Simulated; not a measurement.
**Al2InSb2As (zincblende [001] superlattice): the gap up the ladder of methods**

Wanted: a ladder of band gaps for Al2InSb2As (zincblende [001] superlattice), from density functionals to G0W0.

Program: an electronic-structure code. Level of theory: density functionals, hybrids and G0W0, plane waves, PAW. Results are calculated unless marked as measured.

## (1) The structure

The cell holds 12 atoms: 2 In, 2 As, 4 Al and 4 Sb. Its edges and angles: a = 4.346 Å, b = 4.330 Å, c = 18.345 Å, α = 90.0°, β = 90.0°, γ = 90.0°. It derives from InAs. Regions: InAs, 4 atoms (2 In and 2 As); AlSb, 8 atoms (4 Al and 4 Sb). The structure's axis is c.

The structure was relaxed with PBEsol. The runs that relaxed it are not among those shown. Spin-orbit coupling is left out unless a step names it.

The logs state that the PAW files were generated under PBE.

## (2) PBEsol on the 6×6×2 mesh

Levels along a band path and on the mesh show where this functional puts the band edges.

This step: DFT, PBEsol, plane waves, PAW; PAW set soft_1.

The input, input.yaml:

```yaml
crystal:
  lattice:
    - [4.3461366241, 0.0, 0.0]
    - [0.0, 4.3295074233, 0.0]
    - [0.0, 0.0, 18.3449029213]
  atoms:
    - { symbol: In, position: [0.0, 0.0, 0.0484018923] }
    - { symbol: As, position: [0.5, 0.0, 0.1303453711] }
    - { symbol: In, position: [0.5, 0.5, 0.2128418106] }
    - { symbol: As, position: [0.0, 0.5, 0.2957213601] }
    - { symbol: Al, position: [0.0, 0.0, 0.3660373664] }
    - { symbol: Sb, position: [0.5, 0.0, 0.4495942021] }
    - { symbol: Al, position: [0.5, 0.5, 0.5336805127] }
    - { symbol: Sb, position: [0.0, 0.5, 0.6176473286] }
    - { symbol: Al, position: [0.0, 0.0, 0.7019290415] }
    - { symbol: Sb, position: [0.5, 0.0, 0.7858660113] }
    - { symbol: Al, position: [0.5, 0.5, 0.8703319099] }
    - { symbol: Sb, position: [0.0, 0.5, 0.9532408047] }
kpoints:
  mp_grid: { grid: [6, 6, 2] }
  band_path:
    path:
      - [[0.0, 0.0, 0.0], [0.5, 0.0, 0.0], [0.5, 0.5, 0.0], [0.0, 0.5, 0.0], [0.0, 0.0, 0.0], [0.0, 0.0, 0.5], [0.5, 0.0, 0.5], [0.5, 0.5, 0.5], [0.0, 0.5, 0.5], [0.0, 0.0, 0.5]]
      - [[0.5, 0.0, 0.0], [0.5, 0.0, 0.5]]
      - [[0.0, 0.5, 0.0], [0.0, 0.5, 0.5]]
      - [[0.5, 0.5, 0.0], [0.5, 0.5, 0.5]]
    npoints: 10
hamiltonian:
  xc: pbesol
  pseudopotentials: { kind: paw, paw: { folder: soft_1 }, xc_functional: pbe }
scf:
  occupations: { method: fermi_dirac, width: 0.02 }
  n_extra_bands: 8
output:
  eigenvalues: true
  write_density: true
  write_potential: true
  elf: true
  volumetric_format: npy
```

Started as:

```console
$ dft run input.yaml --threads 3 --pin off --max-ram 92160MiB --backend cuda --events-out ev --progress --plain --runs-dir out --devices 1 --max-vram 13GiB
```

Numbers of over 12 decimals in the logs are rounded to 6 here.

Output:

```text
scf.n_extra_bands = 8 over 64 filled bands (N_el = 128.0): the run solves 72 bands
GPUs: using 1 of 1 available (devices: 1).
Engine: dft, x86_64-unknown-linux-gnu
Pseudopotentials: kind: paw
Pseudopotential: In, paw, valence charge 13, recommended cutoff 420 eV (normal), soft_1/In.paw
Pseudopotential: As, paw, valence charge 15, recommended cutoff 420 eV (normal), soft_1/As.paw
Pseudopotential: Al, paw, valence charge 3, recommended cutoff 420 eV (normal), soft_1/Al.paw
Pseudopotential: Sb, paw, valence charge 15, recommended cutoff 420 eV (normal), soft_1/Sb.paw
Functional definition: PBEsol
  exchange = pbesol_x
  correlation = pbesol_c
device memory: the entry about to start is reckoned to put 6.3 GiB on a device that reports 52.9 GiB free (of which the cap on the GPU budget leaves the run 13.0 GiB)
GPU FFT provider: cuFFT
GPU libraries: cuBLAS 13.8.2, cuFFT 12.4.0, cuSOLVER 12.3.4
Crystal: 12 atoms, lattice volume = 345.189 Å³
Basis set: ecut = 420 eV, 6761 PW (Γ)
Bands: 72, of which v1, the nominal top of the filled ones, is band 64 counted from 1 (63 counted from 0)
Symmetry: 4 space group operations
Space group: Pmm2 (ITA 25), of the structure as read, at distance tolerance 7.0e-5 Å
k-points: 32 of 72
Non-local potential: In, projectors of the file, l = 0: 2, l = 1: 2, l = 2: 2, l = 3: 1
Non-local potential: As, projectors of the file, l = 0: 2, l = 1: 2, l = 2: 3, l = 3: 1
Non-local potential: Al, projectors of the file, l = 0: 2, l = 1: 2, l = 2: 1
Non-local potential: Sb, projectors of the file, l = 0: 2, l = 1: 2, l = 2: 2, l = 3: 1
PAW form: soft (Blöchl's): semilocal exchange-correlation on the pseudo side does not see the compensation charge
PAW frozen core: In, regenerated for the run's functional, and the local potential with it (the file was generated under x = pbe(κ = 0.804, μ = 0.219515), c = pbe(β = 0.066725))
PAW frozen core: As, regenerated for the run's functional, and the local potential with it (the file was generated under x = pbe(κ = 0.804, μ = 0.219515), c = pbe(β = 0.066725))
PAW frozen core: Al, regenerated for the run's functional, and the local potential with it (the file was generated under x = pbe(κ = 0.804, μ = 0.219515), c = pbe(β = 0.066725))
PAW frozen core: Sb, regenerated for the run's functional, and the local potential with it (the file was generated under x = pbe(κ = 0.804, μ = 0.219515), c = pbe(β = 0.066725))
PAW one-centre angular grid: In, 590 points (default); XC on 64 Gauss nodes
PAW one-centre angular grid: As, 590 points (default); XC on 64 Gauss nodes
PAW one-centre angular grid: Al, 110 points (default); XC on 64 Gauss nodes
PAW one-centre angular grid: Sb, 590 points (default); XC on 64 Gauss nodes
Initial density: superposition of atomic densities (chi_scale 0.1, normalization cell, long waves kept (reshape's long-wave potential 0.45 eV rms))
Initial wavefunctions: pseudopotential atomic-orbital guess
GPU buffer pool allocated for 112500 grid points (all kernels)
GPU transforms: local potential and band sums: pruned to the plane-wave sphere, on 30×30×125
Functional: x = pbesol(κ = 0.804, μ = 0.123457), c = pbesol(β = 0.046)
SCF iter   1: F=—  HF=-48410.414416 eV  |F-HF|=—  |Δ(HF+E_count)|=         —  Δρ=2.79e-2  dr2=4.74e0  ethr=3.10e-3  ⟨swp⟩=7.3  Hψ=9750  notcnv=0
preconditioner: auto → Resta (q_TF=auto, 2.313 Å⁻¹)  ε∞=3.9  [insulator: Δε(μ)=0.704 eV  Ē_g=9.754 eV  σ=0.020 eV  W_gap=1.00  n_scr=84 (ndim 8)  ℏωp=16.5 eV  f_vac=0.000  D(μ)=0.00/eV (n_scr^D=0)  ε∞_Penn≈3.9]
SCF iter   2: F=—  HF=-48409.819515 eV  |F-HF|=—  |Δ(HF+E_count)|=   5.95e-1  Δρ=1.66e-2  dr2=1.05e0  ethr=3.10e-3  ⟨swp⟩=2.9  Hψ=3029  notcnv=0  defer=80
SCF iter   3: F=—  HF=-48409.647080 eV  |F-HF|=—  |Δ(HF+E_count)|=   1.72e-1  Δρ=7.58e-3  dr2=2.77e-1  ethr=8.21e-4  ⟨swp⟩=2.7  Hψ=2735  notcnv=0  defer=82
SCF iter   4: F=—  HF=-48409.605639 eV  |F-HF|=—  |Δ(HF+E_count)|=   4.14e-2  Δρ=1.07e-3  dr2=6.69e-3  ethr=2.17e-4  ⟨swp⟩=2.9  Hψ=4032  notcnv=0  defer=88
SCF iter   5: F=—  HF=-48409.608247 eV  |F-HF|=—  |Δ(HF+E_count)|=   2.61e-3  Δρ=4.38e-4  dr2=1.13e-3  ethr=5.23e-6  ⟨swp⟩=2.0  Hψ=4532  notcnv=0  defer=88
SCF iter   6: F=—  HF=-48409.609032 eV  |F-HF|=—  |Δ(HF+E_count)|=   7.85e-4  Δρ=1.45e-4  dr2=2.08e-4  ethr=8.85e-7  ⟨swp⟩=2.0  Hψ=4277  notcnv=0  defer=88
SCF iter   7: F=—  HF=-48409.608658 eV  |F-HF|=—  |Δ(HF+E_count)|=   3.74e-4  Δρ=5.50e-5  dr2=1.74e-5  ethr=1.63e-7  ⟨swp⟩=2.0  Hψ=4264  notcnv=0  defer=88
SCF iter   8: F=—  HF=-48409.609201 eV  |F-HF|=—  |Δ(HF+E_count)|=   5.43e-4  Δρ=1.70e-5  dr2=8.42e-6  ethr=1.36e-8  ⟨swp⟩=2.0  Hψ=2998  notcnv=0  defer=88
SCF iter   9: F=—  HF=-48409.609201 eV  |F-HF|=—  |Δ(HF+E_count)|=   1.38e-7  Δρ=6.82e-6  dr2=4.81e-7  ethr=6.58e-9  ⟨swp⟩=2.0  Hψ=4264  notcnv=0  defer=88
SCF iter  10: F=-48409.609201 eV  HF=-48409.609201 eV  |F-HF|=2.94e-8  |Δ(HF+E_count)|=   1.10e-7  Δρ=2.22e-6  dr2=2.44e-8  ethr=7.81e-11  ⟨swp⟩=11.2  Hψ=8932  notcnv=0
SCF 1 converged in 10 iterations: F = -48409.609201 eV  dr2 = 2.44e-8
[...]
device memory: the entry about to start is reckoned to put 5.4 GiB on a device that reports 52.3 GiB free (of which the cap on the GPU budget leaves the run 13.0 GiB)
NSCF: frozen V_eff on 124 k-points
SCF converged after 10 iterations
Free energy (F): -48409.609201 eV
Harris-Foulkes:  -48409.609201 eV  (|F-HF|=2.94e-8)
Internal energy: -48409.609201 eV  (E = F + TS)
E sigma→0 (E₀):  -48409.609201 eV
Entropy (-TS):   -0.000000 eV (-0.000 meV/atom)
Fermi energy:    6.971411 eV
--- Per-component energies (eV) ---
  E_band       = -1489.710032
  E_kinetic    = 1377.686120
  E_local      = -17619.940070  (includes V_loc(G=0)·N_el)
  E_nonlocal   = 1487.004494
  E_hartree    = 8157.061022
  E_xc         = -959.301145
  E_vxc        = -799.661745  (∫ρ·V_xc dr)
  E_paw        = -31930.365709  (= ΣΔE_a)
  E_vpaw       = -2248.919603  (= ΣTr[D̂ρ^β])
  E_aug_tail   = 0.000799  (compensation charges beyond the density's cutoff)
  E_ewald      = -8925.563355
  E_core_change = 3.808644  (= ΣΔE_core)
  E_smearing   = -0.000000  (= −TS)
  E_closure    = 0.000000  (closes the sum)
  Σ components = -48409.609201   (vs F -48409.609201, Δ=0.00e0)
--- Band table (eV; the first three rows and the last of 32) ---
  k-point 0: bands = [... 60 lower, 5.9112, 6.4985, 6.5395, 6.6861, 7.2545, 7.6374, 7.9233, 8.0129, ... 4 higher]
  k-point 1: bands = [... 60 lower, 6.1368, 6.1967, 6.3311, 6.5796, 7.6109, 7.7453, 7.9597, 8.1115, ... 4 higher]
  k-point 2: bands = [... 60 lower, 5.8112, 5.9401, 6.0250, 6.4529, 7.9658, 8.0343, 8.4047, 8.5337, ... 4 higher]
  k-point 31: bands = [... 60 lower, 4.1681, 4.1926, 4.2109, 4.2379, 8.1342, 8.1555, 8.3053, 8.3133, ... 4 higher]
```

Elapsed: 16 s, on 1 × NVIDIA H100 80GB HBM3 (shared by 6 runs) with 3 threads of AMD EPYC 7R13 (Zen 3), shared host; peak memory 1.3 GiB.

This step gave:

```yaml
filled_bands: 64
gap: 0.5684 eV
valence_top_at: Γ
conduction_bottom_at: Γ
least_direct_gap: 0.5684 eV
```

Over mesh and path the gap is 0.568 eV, direct, at k = Γ.

## (3) PBEsol+SOC on the 6×6×2 mesh

This run has two-component orbitals with spin-orbit coupling.

This step: DFT, PBEsol with spin-orbit coupling, plane waves, PAW; PAW set soft_1.

input.yaml, the sections that differ from step 2:

```yaml
kpoints:
  mp_grid: { grid: [6, 6, 2] }
  band_path:
    path:
      - [0.0, 0.0, 0.0]
      - [0.5, 0.0, 0.0]
      - [0.5, 0.5, 0.0]
      - [0.0, 0.5, 0.0]
      - [0.0, 0.0, 0.5]
      - [0.5, 0.0, 0.5]
      - [0.5, 0.5, 0.5]
      - [0.0, 0.5, 0.5]
    npoints: 1
hamiltonian:
  xc: pbesol
  pseudopotentials: { kind: paw_fr, paw: { folder: soft_1 }, xc_functional: pbe }
scf:
  occupations: { method: fermi_dirac, width: 0.02 }
  n_extra_bands: 16
magnetization:
  noncollinear: true
  spin_orbit: true
# crystal, output: as in step 2
```

Output:

```text
[...]
GPUs: using 1 of 1 available (devices: 1).
[...]
non-collinear run that drives no moment, with spin-orbit: no starting moment large enough to seed its density (crystal.atoms[].spin), no starting occupations that ask for one, no magnetisation constraint and no magnetic field, so the semilocal B_xc is pinned to zero
[...]
GPU FFT provider: cuFFT
GPU libraries: cuBLAS 13.8.2, cuFFT 12.4.0, cuSOLVER 12.3.4
Crystal: 12 atoms, lattice volume = 345.189 Å³
Basis set: ecut = 420 eV, 6761 PW (Γ)
Bands: 144, of which v1, the nominal top of the filled ones, is band 128 counted from 1 (127 counted from 0)
Symmetry: 4 space group operations + 4 with time reversal
[...]
k-points: 32 of 72
Projection manifold: j_resolved (fully-relativistic pseudo-atomic orbitals)
[...]
GPU buffer pool allocated for 112500 grid points (all kernels)
[...]
site 7: m = (+0.0000, +0.0000, +0.0000) μB, |m| = 0.0000 μB  (R = 1.10 Å)
  site 8: m = (+0.0000, +0.0000, +0.0000) μB, |m| = 0.0000 μB  (R = 1.10 Å)
  site 9: m = (+0.0000, +0.0000, +0.0000) μB, |m| = 0.0000 μB  (R = 1.10 Å)
  site 10: m = (+0.0000, +0.0000, +0.0000) μB, |m| = 0.0000 μB  (R = 1.09 Å)
  site 11: m = (+0.0000, +0.0000, +0.0000) μB, |m| = 0.0000 μB  (R = 1.09 Å)
Free energy (F): -48423.033633 eV
[...]
Internal energy: -48423.033633 eV  (E = F + TS)
E sigma→0 (E₀):  -48423.033633 eV
Entropy (-TS):   -0.000000 eV (-0.000 meV/atom)
Fermi energy:    7.045959 eV
[...]
--- Band table (eV; the first three rows and the last of 32) ---
  k-point 0: bands = [... 124 lower, 6.6969, 6.6969, 6.8299, 6.8299, 7.2620, 7.2620, 7.6383, 7.6383, ... 12 higher]
  k-point 1: bands = [... 124 lower, 6.3839, 6.3839, 6.6613, 6.6613, 7.6108, 7.6108, 7.7534, 7.7534, ... 12 higher]
  k-point 2: bands = [... 124 lower, 6.0596, 6.0671, 6.4970, 6.5107, 7.9667, 7.9668, 8.0295, 8.0373, ... 12 higher]
  k-point 31: bands = [... 124 lower, 4.3001, 4.3001, 4.3216, 4.3216, 8.1302, 8.1302, 8.1510, 8.1510, ... 12 higher]
[key lines of the parts left out:]
SCF converged after 10 iterations
Magnetization: |M| = 0.0000 μB,  M = (+0.0000, +0.0000, +0.0000) μB
```

Wall time 20 s (1 × NVIDIA H100 80GB HBM3 (shared by 6 runs) with 3 threads); peak memory 2.3 GiB.

Numbers from this step:

```
gap                  : 0.4320 eV
valence top at       : Γ
conduction bottom at : Γ
least direct gap     : 0.4320 eV
```

Over mesh and listed points the gap is 0.432 eV, direct, at k = Γ. PBEsol+SOC against PBEsol: 0.432 − 0.568 = −0.136 eV, with the same mesh, set of files (read in its fully relativistic form for the spin-orbit run) and cutoff, and both edges at the same k points. The spin-orbit run sees mesh and listed points alone, so its gap is an upper bound: the coupling can move an edge off these points, the more so as this crystal has no centre of inversion, and the change over the zone, its sign included where it is small, is not known.

## (4) HSE06 on the 4×4×2 mesh

HSE06 mixes in a quarter of exact exchange at short range.

This step: DFT, HSE06, plane waves, PAW; PAW set soft_1.

Changes to input.yaml since step 3:

```diff
@@ -19,3 +19,3 @@
 kpoints:
-  mp_grid: { grid: [6, 6, 2] }
+  mp_grid: { grid: [4, 4, 2] }
   band_path:
@@ -32,15 +32,8 @@
 hamiltonian:
-  xc: pbesol
-  pseudopotentials: { kind: paw_fr, paw: { folder: soft_1 }, xc_functional: pbe }
+  xc: hse06
+  pseudopotentials: { kind: paw, paw: { folder: soft_1 } }
 scf:
-  occupations: { method: fermi_dirac, width: 0.02 }
-  n_extra_bands: 16
-magnetization:
-  noncollinear: true
-  spin_orbit: true
+  occupations: { method: fixed }
+  n_extra_bands: 8
 output:
   eigenvalues: true
-  write_density: true
-  write_potential: true
-  elf: true
-  volumetric_format: npy
```

Output:

```text
[...]
GPUs: using 1 of 1 available (devices: 1).
[...]
davidson cushion auto → on  (no smearing: the cushion is to keep the highest requested band from converging to the state above it; pin scf.eigensolver.cushion to override)
[...]
GPU FFT provider: cuFFT
GPU libraries: cuBLAS 13.8.2, cuFFT 12.4.0, cuSOLVER 12.3.4
Crystal: 12 atoms, lattice volume = 345.189 Å³
Basis set: ecut = 420 eV, 6761 PW (Γ)
[...]
E sigma→0 (E₀):  -49028.240834 eV
Fermi energy:    6.455912 eV
[...]
--- Band table (eV; the first three rows and the last of 18) ---
  k-point 0: bands = [... 60 lower, 5.6250, 6.2668, 6.2858, 6.4559, 7.7667, 8.0399, 8.3135, 8.4325, ... 4 higher]
  k-point 1: bands = [... 60 lower, 5.8552, 5.9140, 6.0767, 6.3527, 8.0156, 8.1381, 8.3530, 8.5278, ... 4 higher]
  k-point 2: bands = [... 60 lower, 5.5295, 5.5304, 5.6990, 6.0519, 8.2493, 8.6022, 8.7848, 9.0644, ... 4 higher]
  k-point 17: bands = [... 60 lower, 3.7313, 3.7540, 3.7779, 3.8186, 8.5429, 8.5662, 8.7066, 8.7194, ... 4 higher]
[key lines of the parts left out:]
Free energy (F): -49028.240834 eV
```

Run time: 92 s. Hardware: 1 × NVIDIA H100 80GB HBM3 (shared by 6 runs) with 3 threads; peak memory 2 GiB; 2.7 min of CPU time.

This step gave:

```yaml
gap: 1.311 eV
valence_top_at: Γ
conduction_bottom_at: Γ
least_direct_gap: 1.311 eV
exact_exchange_fraction: 0.25
```

Over mesh and listed points the gap is 1.311 eV, direct, at k = Γ. HSE06 against PBEsol: 1.311 − 0.568 = +0.743 eV. The runs also differ in mesh (6×6×2 and 4×4×2), so how much of this comes from the functional alone is not known. The program's warnings for this run: metallic iterate.

(Part 1 of 2 ends here.)

[Paths, hosts, dates, memory and timing lines, banners, echoed tables and standing remarks are left out of the program output.]

[Logs are printed without paths, hosts, clocks, repeated set-up lines and the standing remarks that a program may print on its own settings, such as how far it seeks lower states.]

[Runs of the session that timed out or met a known fault of the program may be left out.]

[Cells called generated may have been cut or substituted from an entry of the Crystallography Open Database or the Materials Project.]

[Hosts, paths, dates, database ids (printed as entryN), source tags and the programs' standing remarks are cut or masked in the printed files.]

[Where an RPA ε∞ is given, it is that of the G0W0 mesh and is not shown converged in it. Names of k-points follow the symmetry that the program found, which can be lower than the space group named. Band edges on a path are those of the sampled points; other points can move an edge, and change direct to indirect where valleys lie close.]

[Hybrid gaps are those of their k-mesh and are not shown converged in it.]
